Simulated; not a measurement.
**SrSiAg in the AlB2 type: Migdal–Eliashberg transition temperature**

Wanted: λ, ω_log and Tc of SrSiAg in the AlB2 type. The cell shown first is a relaxed one, from steps not shown here.

Method: DFT PBE, scalar-relativistic, plane waves, PAW; PAW set soft_1.

The structure was built from a prototype and need not be the compound's stable phase.

## (1) The cell after earlier relaxation steps

Symmetry: P-6m2, No. 187, hexagonal system. Conventional cell: a = 4.438 Å, b = 4.438 Å, c = 4.445 Å, α = 90.00°, β = 90.00°, γ = 120.00°. Sr has 6 Si at 3.39 Å and 6 Ag at 3.39 Å nearest. Nearest to Si lie 3 Ag at 2.56 Å and 6 Sr at 3.39 Å. Nearest to Ag lie 3 Si at 2.56 Å and 6 Sr at 3.39 Å. Farther neighbours are not listed.

## (2) Electron–phonon run: q 3×3×2, k 6×6×6, scattering 8×8×8

The run that gives the couplings also evaluates McMillan's and Allen and Dynes's formulas and, where asked, the Eliashberg equations, over a range of μ*.

Contents of input.yaml:

```yaml
crystal:
  lattice:
    - [4.4378312586, 2.7366e-06, 0.0]
    - [-2.2189179992, 3.8432732394, 0.0]
    - [0.0, 0.0, 4.4447294157]
  atoms:
    - { symbol: Sr, position: [0.0, 0.0, 0.0] }
    - { symbol: Si, position: [0.3333333333, 0.6666666667, 0.5] }
    - { symbol: Ag, position: [0.6666666667, 0.3333333333, 0.5] }
kpoints:
  mp_grid: { grid: [6, 6, 6] }
hamiltonian:
  xc: pbe
  pseudopotentials: { kind: paw, paw: { folder: soft_1 } }
scf:
  occupations: { method: methfessel_paxton, width: 0.2 }
output:
  eigenvalues: true
phonons:
  method: dfpt
  qmesh: [3, 3, 2]
  temperatures: { t_max: 1000, t_step: 50 }
  qpath:
    path:
      - [[0.0, 0.0, 0.0], [0.5, 0.0, 0.0], [0.33333333, 0.33333333, 0.0], [0.0, 0.0, 0.0], [0.0, 0.0, 0.5], [0.5, 0.0, 0.5], [0.33333333, 0.33333333, 0.5], [0.0, 0.0, 0.5]]
      - [[0.5, 0.0, 0.5], [0.5, 0.0, 0.0]]
      - [[0.33333333, 0.33333333, 0.5], [0.33333333, 0.33333333, 0.0]]
    npoints: 10
  electrical_resistivity:
    mesh: [8, 8, 8]
    temperatures: [20.0, 50.0, 77.0, 100.0, 150.0, 200.0, 300.0, 400.0, 600.0, 800.0]
  superconductivity: { mesh: [8, 8, 8] }
```

Started as:

```console
$ dft run input.yaml --threads 4 --pin off --max-ram 12288MiB --backend cpu --events-out ev --progress --plain --runs-dir out
```

Numbers of over 12 decimals in the logs are rounded to 6 here.

Output:

```text
Engine: dft, aarch64-unknown-linux-gnu
Pseudopotentials: kind: paw
Pseudopotential: Sr, paw, valence charge 10, recommended cutoff 420 eV (normal), soft_1/Sr.paw
Pseudopotential: Si, paw, valence charge 4, recommended cutoff 420 eV (normal), soft_1/Si.paw
Pseudopotential: Ag, paw, valence charge 19, recommended cutoff 420 eV (normal), soft_1/Ag.paw
Functional definition: PBE
  parameter kappa = 0.804
  parameter beta = 0.066725
  exchange = pbe_x(kappa = kappa, mu = beta*pi^2/3)
  correlation = pbe_c(beta = beta)
Crystal: 3 atoms, lattice volume = 75.808 Å³
Basis set: ecut = 420 eV, 1509 PW (Γ), exchange–correlation on 60×60×60 points (8 copies of the dense FFT grid, shifted against one another)
Bands: 21, of which v1, the nominal top of the filled ones, is band 17 counted from 1 (16 counted from 0)
Symmetry: 12 space group operations
k-points: 28 of 216 (time reversal used)
Non-local potential: Sr, projectors of the file, l = 0: 3, l = 1: 2, l = 2: 2
Non-local potential: Si, projectors of the file, l = 0: 2, l = 1: 2, l = 2: 1
Non-local potential: Ag, projectors of the file, l = 0: 3, l = 1: 2, l = 2: 2, l = 3: 1
PAW form: soft (Blöchl's): semilocal exchange-correlation on the pseudo side does not see the compensation charge
PAW one-centre angular grid: Sr, 110 points (default); XC on 64 Gauss nodes
PAW one-centre angular grid: Si, 110 points (default); XC on 64 Gauss nodes
PAW one-centre angular grid: Ag, 590 points (default); XC on 64 Gauss nodes
Initial density: superposition of atomic densities (chi_scale 0.1, normalization cell, long waves kept (reshape's long-wave potential 0.00 eV rms))
Initial wavefunctions: pseudopotential atomic-orbital guess
Functional: x = pbe(κ = 0.804, μ = 0.219515), c = pbe(β = 0.066725)
SCF iter   1: F=—  HF=-11775.775440 eV  |F-HF|=—  |Δ(HF+E_count)|=         —  Δρ=1.51e-1  dr2=2.64e1  ethr=3.10e-3  ⟨swp⟩=7.6  Hψ=3555  notcnv=0
preconditioner: auto → Kerker (q_TF=auto, 2.375 Å⁻¹)  [metal: Δε(μ)=0.126 eV  Ē_g=9.607 eV  σ=0.200 eV  W_gap=0.49  n_scr=20 (ndim 8)  ℏωp=20.5 eV  f_vac=0.000  D(μ)=3.52/eV (n_scr^D=28)]
SCF iter   2: F=—  HF=-11772.880776 eV  |F-HF|=—  |Δ(HF+E_count)|=    2.89e0  S|Δr|=    0.00e0  Δρ=6.37e-2  dr2=5.90e0  ethr=3.10e-3  ⟨swp⟩=2.8  Hψ=1490  notcnv=0  defer=3
SCF iter   3: F=—  HF=-11771.866536 eV  |F-HF|=—  |Δ(HF+E_count)|=    1.01e0  S|Δr|=    0.00e0  Δρ=2.10e-2  dr2=8.20e-1  ethr=3.10e-3  ⟨swp⟩=2.9  Hψ=1160  notcnv=0  defer=5
SCF iter   4: F=—  HF=-11771.653175 eV  |F-HF|=—  |Δ(HF+E_count)|=   2.13e-1  S|Δr|=    0.00e0  Δρ=3.54e-3  dr2=1.90e-2  ethr=2.48e-3  ⟨swp⟩=3.0  Hψ=1101  notcnv=0  defer=3
SCF iter   5: F=—  HF=-11771.649135 eV  |F-HF|=—  |Δ(HF+E_count)|=   4.04e-3  S|Δr|=    0.00e0  Δρ=1.14e-3  dr2=1.27e-3  ethr=5.76e-5  ⟨swp⟩=2.1  Hψ=844  notcnv=0  defer=3
SCF iter   6: F=—  HF=-11771.649283 eV  |F-HF|=—  |Δ(HF+E_count)|=   1.47e-4  S|Δr|=    0.00e0  Δρ=2.22e-4  dr2=6.42e-5  ethr=3.84e-6  ⟨swp⟩=2.0  Hψ=799  notcnv=0  defer=3
SCF iter   7: F=—  HF=-11771.649290 eV  |F-HF|=—  |Δ(HF+E_count)|=   7.70e-6  S|Δr|=    0.00e0  Δρ=6.06e-5  dr2=3.51e-6  ethr=1.94e-7  ⟨swp⟩=2.0  Hψ=887  notcnv=0  defer=3
SCF iter   8: F=—  HF=-11771.649291 eV  |F-HF|=—  |Δ(HF+E_count)|=   1.01e-6  S|Δr|=    0.00e0  Δρ=2.37e-5  dr2=1.02e-6  ethr=1.06e-8  ⟨swp⟩=2.6  Hψ=930  notcnv=0  defer=3
SCF iter   9: F=—  HF=-11771.649291 eV  |F-HF|=—  |Δ(HF+E_count)|=   2.60e-8  S|Δr|=    0.00e0  Δρ=9.33e-6  dr2=1.53e-7  ethr=3.10e-9  ⟨swp⟩=2.1  Hψ=695  notcnv=0  defer=3
SCF iter  10: F=—  HF=-11771.649291 eV  |F-HF|=—  |Δ(HF+E_count)|=   1.25e-8  S|Δr|=    0.00e0  Δρ=2.61e-6  dr2=7.98e-9  ethr=4.63e-10  ⟨swp⟩=2.4  Hψ=777  notcnv=0  defer=3
[...]
the search or the solves at the SCF's close seem to have found levels that the self-consistency loop had missed (the run counts 1). By its estimate they hold under 1e-12 electrons; where the run keeps them, the occupations were computed again with them
SCF 1 converged in 13 iterations: F = -11771.649291 eV  dr2 = 2.70e-12
  greatest PAW one-centre occupation: 1.002 electrons in one spin orbital (limit 2), on the Ag atom at site 2 (counted from 0), in its partial waves of l = 0
phonons: the bands overlap, so this run is a metal and interpolates without the dipole-dipole term. If the crystal is really an insulator or semiconductor, its LO-TO splitting is missing
NSCF: frozen V_eff on 28 k-points
WARN: eigensolver did not converge (k=19): 1 band(s) unlocked after 2 eigensolves, warm-restarted (20 sweeps on the last) at ethr=1.20e-12 eV (storage-precision floor; scheduled 1.00e-12 eV) (lowest unlocked band 20, counted from 0; max residual 1.07e-5 eV among the unlocked bands, 1.07e-5 eV over every band; other slots of this pass that fall short are told together in one closing line; warning suppressed until the next SCF loop or pass starts)
WARN: eigensolver did not converge in 2 slots of this pass, the one above among them; of largest residual over every band (k=19): 1 band(s) unlocked (lowest unlocked band 20, counted from 0; max residual 1.07e-5 eV among the unlocked bands, 1.07e-5 eV over every band); of lowest unlocked band (k=19): band 20
NSCF: frozen V_eff on 80 k-points
DFPT response loops at q = (0, 0, 0) (fractional): preconditioner auto → Kerker (q_TF=auto, 2.375 Å⁻¹) (partly filled bands, converged f_vac=0.000); β = 1.00, the filter's whole step (`scf.mixing.beta` (0.50) is not read by the response loops under this deck's `scf.mixing.preconditioner`; to damp them name `kerker` or `kerker_dos`, under which they read `scf.mixing.beta`, and type it under 1.00, their step now; both keys bind the ground state too); Broyden in place of MSR1
NSCF: frozen V_eff on 160 k-points
DFPT response loops at q = (0, 0, -0.5) (fractional): mixed as the last ones told, above
NSCF: frozen V_eff on 288 k-points
DFPT response loops at q = (0, 0.333333, 0) (fractional): mixed as the last ones told, above
NSCF: frozen V_eff on 288 k-points
DFPT response loops at q = (0, 0.333333, -0.5) (fractional): mixed as the last ones told, above
NSCF: frozen V_eff on 288 k-points
DFPT response loops at q = (0.333333, 0.333333, 0) (fractional): mixed as the last ones told, above
NSCF: frozen V_eff on 288 k-points
DFPT response loops at q = (0.333333, 0.333333, -0.5) (fractional): mixed as the last ones told, above
[...]
SCF iter   4: F=—  HF=-11771.653175 eV  |F-HF|=—  |Δ(HF+E_count)|=   2.13e-1  S|Δr|=    0.00e0  Δρ=3.54e-3  dr2=1.90e-2  ethr=2.48e-3  ⟨swp⟩=3.0  Hψ=1101  notcnv=0  defer=3
[...]
150.00      2.0611e1              no      1.1579e1      1.1579e1      3.8676e1        2.2299e1          1.7833e1
    200.00      2.8546e1              no      1.6374e1      1.6374e1      5.2892e1        3.0650e1          2.4698e1
    300.00      4.3111e1              no      2.5213e1      2.5213e1      7.8907e1        4.6158e1          3.7250e1
    400.00      5.6734e1              no      3.3554e1      3.3554e1      1.0309e2        6.0761e1          4.9009e1
    600.00      8.2493e1              no      4.9771e1      4.9771e1      1.4794e2        8.8547e1          7.1462e1
    800.00      1.0700e2              no      6.5915e1      6.5916e1      1.8916e2        1.1512e2          9.3182e1
  mean free path at 20 K (of a tensor a third of its trace): 2066 nm by what each carries, 1328 by the Fermi surface alone
  Hall coefficient in a weak field at 20 K (a third of the trace): 7.684e-10 m³/C (how far it moves between the two finest meshes is not known); by each state's relaxation time: 8.927e-10 m³/C; by a constant relaxation time: 3.613e-10 m³/C
  mean free path at 50 K (of a tensor a third of its trace): 94.9 nm by what each carries, 73.7 by the Fermi surface alone
  Hall coefficient in a weak field at 50 K (a third of the trace): 5.347e-10 m³/C (how far it moves between the two finest meshes is not known); by each state's relaxation time: 4.858e-10 m³/C; by a constant relaxation time: 3.614e-10 m³/C
  mean free path at 77 K (of a tensor a third of its trace): 36.5 nm by what each carries, 30.1 by the Fermi surface alone
  Hall coefficient in a weak field at 77 K (a third of the trace): 4.838e-10 m³/C (how far it moves between the two finest meshes is not known); by each state's relaxation time: 4.226e-10 m³/C; by a constant relaxation time: 3.604e-10 m³/C
  mean free path at 100 K (of a tensor a third of its trace): 23.0 nm by what each carries, 19.3 by the Fermi surface alone
  Hall coefficient in a weak field at 100 K (a third of the trace): 4.644e-10 m³/C (how far it moves between the two finest meshes is not known); by each state's relaxation time: 4.020e-10 m³/C; by a constant relaxation time: 3.595e-10 m³/C
  mean free path at 150 K (of a tensor a third of its trace): 12.7 nm by what each carries, 10.9 by the Fermi surface alone
  Hall coefficient in a weak field at 150 K (a third of the trace): 4.415e-10 m³/C (how far it moves between the two finest meshes is not known); by each state's relaxation time: 3.809e-10 m³/C; by a constant relaxation time: 3.579e-10 m³/C
  mean free path at 200 K (of a tensor a third of its trace): 8.91 nm by what each carries, 7.77 by the Fermi surface alone
  Hall coefficient in a weak field at 200 K (a third of the trace): 4.297e-10 m³/C (how far it moves between the two finest meshes is not known); by each state's relaxation time: 3.705e-10 m³/C; by a constant relaxation time: 3.567e-10 m³/C
  mean free path at 300 K (of a tensor a third of its trace): 5.75 nm by what each carries, 5.07 by the Fermi surface alone
  Hall coefficient in a weak field at 300 K (a third of the trace): 4.188e-10 m³/C (how far it moves between the two finest meshes is not known); by each state's relaxation time: 3.605e-10 m³/C; by a constant relaxation time: 3.554e-10 m³/C
  mean free path at 400 K (of a tensor a third of its trace): 4.31 nm by what each carries, 3.82 by the Fermi surface alone
  Hall coefficient in a weak field at 400 K (a third of the trace): 4.143e-10 m³/C (how far it moves between the two finest meshes is not known); by each state's relaxation time: 3.563e-10 m³/C; by a constant relaxation time: 3.551e-10 m³/C
  mean free path at 600 K (of a tensor a third of its trace): 2.89 nm by what each carries, 2.58 by the Fermi surface alone
  Hall coefficient in a weak field at 600 K (a third of the trace): 4.114e-10 m³/C (how far it moves between the two finest meshes is not known); by each state's relaxation time: 3.535e-10 m³/C; by a constant relaxation time: 3.563e-10 m³/C
  mean free path at 800 K (of a tensor a third of its trace): 2.19 nm by what each carries, 1.96 by the Fermi surface alone
  Hall coefficient in a weak field at 800 K (a third of the trace): 4.111e-10 m³/C (how far it moves between the two finest meshes is not known); by each state's relaxation time: 3.535e-10 m³/C; by a constant relaxation time: 3.581e-10 m³/C
  the resistivity times a path that all electrons share, by the Fermi surface of the deck's mesh alone (a third of the trace): 1.641e-15 Ω·m²
  not converged in the mesh (λ; λ_tr; the resistivity at 20 K by 82.77 %; the resistivity at 50 K by 55.79 %; the resistivity at 77 K by 50.62 %; the resistivity at 100 K by 49.99 %; the resistivity at 150 K by 51.16 %; the resistivity at 200 K by 52.97 %; the resistivity at 300 K by 56.04 %; the resistivity at 400 K by 57.79 %; the resistivity at 600 K by 57.60 %; the resistivity at 800 K by 54.11 %): between neighb [...]
  vibrations of 18 cells: unjudged by the run; compare a larger repeat
  the changes of the potential over all sites missed a rigid shift's by 0.00 % (the site terms' by 0.03 %)
  at the force constants' own smearing the fine mesh and the k-points of their solves give squared frequencies that differ by 28.3 % of the larger at the most, at (0.3333, 0.3333, -0.5)
--- Superconductivity: potentials and phonons of a 3×3×2 supercell ---
           mesh         λ    ħω_log (meV)  μ* declared at (meV)
          8×8×8    0.5665          11.237               15.359
          4×4×4    0.3917          13.061               17.260
  λ by the species' shares of the modes' patterns: Sr 0.1929, Si 0.1957, Ag 0.1780
  with the Fermi level up to 34.3 meV (the hardest mode) off, states and modes as they are: density of states 0.8118 to 2.2048 /eV of one spin and cell, λ 0.5097 to 0.7673
  transition temperature on the deck's mesh (K), isotropic and anisotropic, restricted to the Fermi surface (FSR) and over the full bandwidth (FBW), and the last with the density of states resolved in a narrower window:
        μ*   McMillan   Allen–Dynes      iso. FSR      iso. FBW    aniso. FSR    aniso. FBW  narrow window
      0.08      3.109         3.211         2.872         2.957         3.663         3.645          3.639
      0.10      2.489         2.562         2.224         2.273         3.033         3.001          2.997
      0.12      1.934         1.985         1.674         1.699         2.490         2.451          2.449
      0.13      1.682         1.725         1.435         1.451         2.250         2.210          2.209
      0.14      1.449         1.484         1.219         1.228         2.030         1.990          1.990
      0.16      1.039         1.062         0.854         0.855         1.648         1.608          1.610
      0.20      0.445         0.453         0.361         0.358         1.082         1.050          1.054
  isotope coefficients −∂ln Tc/∂ln M under μ* = 0.13, the force constants as they are, of the isotropic transitions restricted to the Fermi surface and over the full bandwidth: Sr 0.138 and 0.144, Si 0.140 and 0.154, Ag 0.089 and 0.093
  gaps at the Fermi level over the full bandwidth under μ* = 0.1, 0.750 K: 0.146 to 0.572 meV
  gaps at the Fermi level over the full bandwidth under μ* = 0.13, 0.552 K: 0.069 to 0.419 meV
  gaps at the Fermi level over the full bandwidth under μ* = 0.16, 0.402 K: 0.018 to 0.303 meV
  not converged in the mesh (λ, the transition temperature): between neighbouring meshes, the two finest first, λ moves by 30.87 % and the anisotropic transition temperature over the full bandwidth at μ* = 0.13 by 86.40 %; converged means that the two finest part by at most 2.00 % and 5.00 %
  vibrations of 18 cells: unjudged by the run; compare a larger repeat
  the changes of the potential over all sites missed a rigid shift's by 0.00 % (the site terms' by 0.03 %)
  at the force constants' own smearing the fine mesh and the k-points of their solves give squared frequencies that differ by 28.3 % of the larger at the most, at (0.3333, 0.3333, -0.5)
[key lines of the parts left out:]
SCF converged after 13 iterations
Free energy (F): -11771.649291 eV
Fermi energy:    9.034973 eV
```

It took 9 min on 4 threads of Arm Neoverse V1, shared host; peak memory 4.4 GiB; 35 min of CPU time.

This step gave:

- volume per atom: 25.27 Å³/atom
- metallic on mesh: yes
- gap on the k-mesh: 0 eV
- zero point energy: 0.07472 eV/cell
- share of imaginary modes in the plain interpolation between solved wavevectors: 0
- highest frequency, solved or plainly interpolated: 285.5 cm⁻¹
- Debye temperature (second moment): 282 K
- resistivity at 300 K: 43.11 μΩ cm, mean of the axes
- coupling constant λ: 0.5665
- density of states at the Fermi level: 0.9176 states/eV a spin and cell
- log mean phonon energy ħω_log: 11.24 meV
- transport coupling constant λ_tr: 0.4983, 0.4983, 1.018 (xx, yy, zz)
- Drude plasma energy: 4.621, 4.621, 3.852 eV (xx, yy, zz)
- resistivity times mean free path: 16.6, 16.6, 16.01 × 10⁻¹⁶ Ω m² (xx, yy, zz)
- second-moment phonon energy ħω₂: 15.36 meV

Transition temperatures:

```csv
μ*,McMillan Tc (K),Allen–Dynes Tc (K),isotropic Fermi-surface Tc (K),isotropic full bandwidth Tc (K),anisotropic Fermi-surface Tc (K),anisotropic full bandwidth Tc (K),anisotropic narrow window Tc (K)
0.08,3.11,3.21,2.87,2.96,3.66,3.64,3.64
0.1,2.49,2.56,2.22,2.27,3.03,3,3
0.12,1.93,1.99,1.67,1.7,2.49,2.45,2.45
0.13,1.68,1.73,1.44,1.45,2.25,2.21,2.21
0.14,1.45,1.48,1.22,1.23,2.03,1.99,1.99
0.16,1.04,1.06,0.854,0.855,1.65,1.61,1.61
0.2,0.445,0.453,0.361,0.358,1.08,1.05,1.05
```

(Part 1 of 2 ends here.)

[Logs are printed without paths, hosts, clocks, repeated set-up lines and the standing remarks that a program may print on its own settings, such as how far it seeks lower states.]

[Hosts, paths, dates, database ids (printed as entryN), source tags and the programs' standing remarks are cut or masked in the printed files.]
